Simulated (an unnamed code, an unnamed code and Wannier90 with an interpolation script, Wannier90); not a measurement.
# BaTiO3 (Pm-3m): quasiparticle bands by Wannier interpolation, part 2 of 2

Wanted: quasiparticle gap and band widths of BaTiO3 (Pm-3m) over the whole zone.

unnamed code; LDA, Wannier functions and G0W0, plane waves, PAW. Known limits of the many-body steps: not at the basis limit; no spin-orbit coupling; coarse k mesh.

So far. Step 4 (Wannier functions by Wannier90 (O:2p Ti:3d) on 8×8×8): Near the gap the model misses directly solved bands by 0.2 meV r.m.s. and by 1 meV at most in the window tested. This tests the starting bands, not the corrections carried with them. Step 5 (G0W0 at every point of the mesh: 4×4×4 mesh, 268 empty …): The gap on the mesh goes from 1.70 eV to 3.22 eV, a correction of +1.52 eV.

**6. Interpolating the corrections (continued)**

Second differences of levels solved directly at the displaced points, plus the interpolated correction, at the quasiparticle band edges; no spin-orbit coupling; left empty where the band is flat or the interpolated correction rules the curvature. Effective masses, by row:

```
 carrier  point  Cartesian direction  band  LDA mass (m_e)  G0W0 mass (m_e)
    hole      R                  100    19           2.804            2.202
    hole      R                  100    18           2.804            2.202
    hole      R                  010    19           2.804            2.202
    hole      R                  010    18           2.804            2.202
    hole      R                  001    19           2.804            2.202
    hole      R                  001    18           2.804            2.202
    hole      R                  110    18           4.353            3.057
    hole      R                  111    20           5.154            5.659
    hole      R                  111    19           2.484             1.93
    hole      R                  111    18           2.484             1.93
electron      Γ                  100    21           7.581            6.003
electron      Γ                  100    22           0.392            0.448
electron      Γ                  100    23           0.392            0.448
electron      Γ                  010    21           7.581            6.003
electron      Γ                  010    22           0.392            0.448
electron      Γ                  010    23           0.392            0.448
electron      Γ                  001    21           7.581            6.003
electron      Γ                  001    22           0.392            0.448
electron      Γ                  001    23           0.392            0.448
electron      Γ                  110    21           0.884            1.024
electron      Γ                  110    22           0.645            0.704
electron      Γ                  110    23           0.392            0.448
electron      Γ                  111    21           0.682            0.802
electron      Γ                  111    22           0.531            0.592
electron      Γ                  111    23           0.531            0.592
```

The density of states has structure finer than the step of the table below, so its rows give means over 0.5 eV, whole bins alone (the curve runs from -6 to 5.4 eV). Peaks (eV: height): G0W0 -2.70: 7.11, -0.90: 6.83, 4.90: 5.83; LDA -2.40: 7.65, -0.90: 7.06, 3.50: 5.88.

Wannier model on a dense mesh, Gaussian width 0.15 eV. Limits: finite bands, cutoff and mesh; no spin-orbit coupling; coarse k mesh. The density of states by energy, zero at the valence-band top of each set; means over each step; values in states/eV/cell:

```
energy (eV)     G0W0      LDA
       -5.5        0        0
       -5.0  0.00147   2.0e-4
       -4.5    0.473    0.426
       -4.0     2.48     2.98
       -3.5     3.76     3.66
       -3.0     4.87     4.29
       -2.5     6.59     6.86
       -2.0     3.28     3.12
       -1.5     2.95     2.84
       -1.0     5.70     5.58
       -0.5     4.69     4.94
        0.0     1.20     1.30
        0.5  0.00223  0.00266
        1.0        0        0
        1.5        0   0.0805
        2.0        0    0.970
        2.5        0     1.65
        3.0   0.0656     2.76
        3.5    0.994     4.89
        4.0     1.71     2.12
        4.5     2.89     1.22
        5.0     4.89     1.23
```

Corrections by starting level (eV, on the run's own energy scale, so only their differences matter):

```
start  correction
-4.50       −0.31
-3.83       −0.06
-3.14       −0.16
-2.76       −0.29
-2.46       −0.33
-2.33       −0.20
-1.90       −0.27
-1.36       −0.28
-1.01       −0.25
-0.68       −0.25
-0.44       −0.21
 0.00       −0.20
 0.00       −0.20
 1.70       +1.32
 2.68       +1.27
 3.15       +1.27
 3.69       +1.27
 4.16       +1.25
```

**7. LDA+SOC bands, for comparison**

The many-body steps leave out spin-orbit coupling, so its effect is taken from a two-component run, with twice the bands.

This step: DFT, LDA with spin-orbit coupling, plane waves, PAW.

Contents of input.yaml:

```yaml
crystal:
  lattice:
    - [4.006, 0.0, 0.0]
    - [0.0, 4.006, 0.0]
    - [0.0, 0.0, 4.006]
  atoms:
    - { symbol: Ba, position: [0.5, 0.5, 0.5] }
    - { symbol: Ti, position: [0.0, 0.0, 0.0] }
    - { symbol: O, position: [0.5, 0.0, 0.0] }
    - { symbol: O, position: [0.0, 0.5, 0.0] }
    - { symbol: O, position: [0.0, 0.0, 0.5] }
kpoints:
  mp_grid: { grid: [4, 4, 4] }
  band_path:
    path:
      - [[0.0, 0.0, 0.0], [0.0, 0.5, 0.0], [0.5, 0.5, 0.0], [0.0, 0.0, 0.0], [0.5, 0.5, 0.5], [0.0, 0.5, 0.0]]
      - [[0.5, 0.5, 0.5], [0.5, 0.5, 0.0]]
    npoints: 10
hamiltonian:
  xc: lda
scf:
  occupations: { method: fermi_dirac, width: 0.02 }
  n_extra_bands: 10
magnetization:
  noncollinear: true
  spin_orbit: true
output:
  eigenvalues: true
```

Run with:

```
$ dft run input.yaml --threads 8 --pin off --max-ram 18432MiB --backend cpu --events-out ev --progress --plain --runs-dir out
```

The job ended after 4.7 s (8 threads of Arm Neoverse V2, shared host; peak memory 0.8 GiB).

This step gave:

```
filled bands         : 40
gap                  : 1.686 eV
valence top at       : R
conduction bottom at : Γ
least direct gap     : 1.746 eV
```

The gap stands −0.02 eV against LDA.

**8. What came out**

```yaml
lda_gap: 1.70 eV
g0w0_gap_over_the_zone: 3.22 eV, indirect
least_direct_g0w0_gap_in_the_model: 3.33 eV
with_the_spin_orbit_change: 3.21 eV
gw_settings: 4×4×4 mesh, 268 empty bands, screening to 150 eV
known_limits: not at the basis limit; no spin-orbit coupling; coarse k mesh
```

In words: The Wannier model follows the LDA bands to under 1 meV r.m.s. near the gap. The G0W0 gap over the zone is 3.22 eV, indirect, from R to Γ; on the mesh alone it is 3.22 eV, nearly the same. The valence width in the model goes from 4.50 eV to 4.61 eV. At the band edge the lightest electron mass is 0.39 m_e at the start and 0.45 m_e in G0W0; the G0W0 masses rest on corrections from the 4×4×4 mesh alone and are rough. LDA+SOC gives a gap of 1.69 eV on the same path, a spin-orbit change of −0.02 eV that would bring the G0W0 gap to 3.21 eV. Against experiment, by G0W0@LDA with the spin-orbit change: the gap of 3.21 eV lies +0.01 eV from the measured 3.2 eV (optical, 2024); the gap of 3.21 eV lies −0.07 eV from the measured 3.28 eV (optical, 2024). An exciton line or allowed optical edge lies below the quasiparticle gap by the binding energy; a forbidden edge can push the onset above it. The calculation has static nuclei and no excitons; a measured gap holds zero-point and thermal motion, which mostly lowers it. Bands and cutoff are finite, so the gap is not at the basis limit. The miss can reach some tenths of an eV and take either sign; the mesh is an error of its own. Above the frozen window of the model the interpolated levels need not meet the computed ones, even at points of the mesh. The 4×4×4 mesh is coarse for this cell (its supercell is 16 Å along the shortest edge). The RPA ε∞ on it, from the LDA start, is 7.27; such meshes misread the long-range screening, most where the gap is narrow. This is the ideal cubic cell; many perovskites, halides above all, are cubic only on average, and local tilts or off-centring can widen the gap.

[Paths, hosts, dates, memory and timing lines, banners, echoed tables and standing remarks are left out of the program output.]

[Logs are printed without paths, hosts, clocks, repeated set-up lines and the standing remarks that a program may print on its own settings, such as how far it seeks lower states.]

[Runs of the session that timed out or met a known fault of the program may be left out.]

[Hosts, paths, dates, database ids (printed as entryN), source tags and the programs' standing remarks are cut or masked in the printed files.]
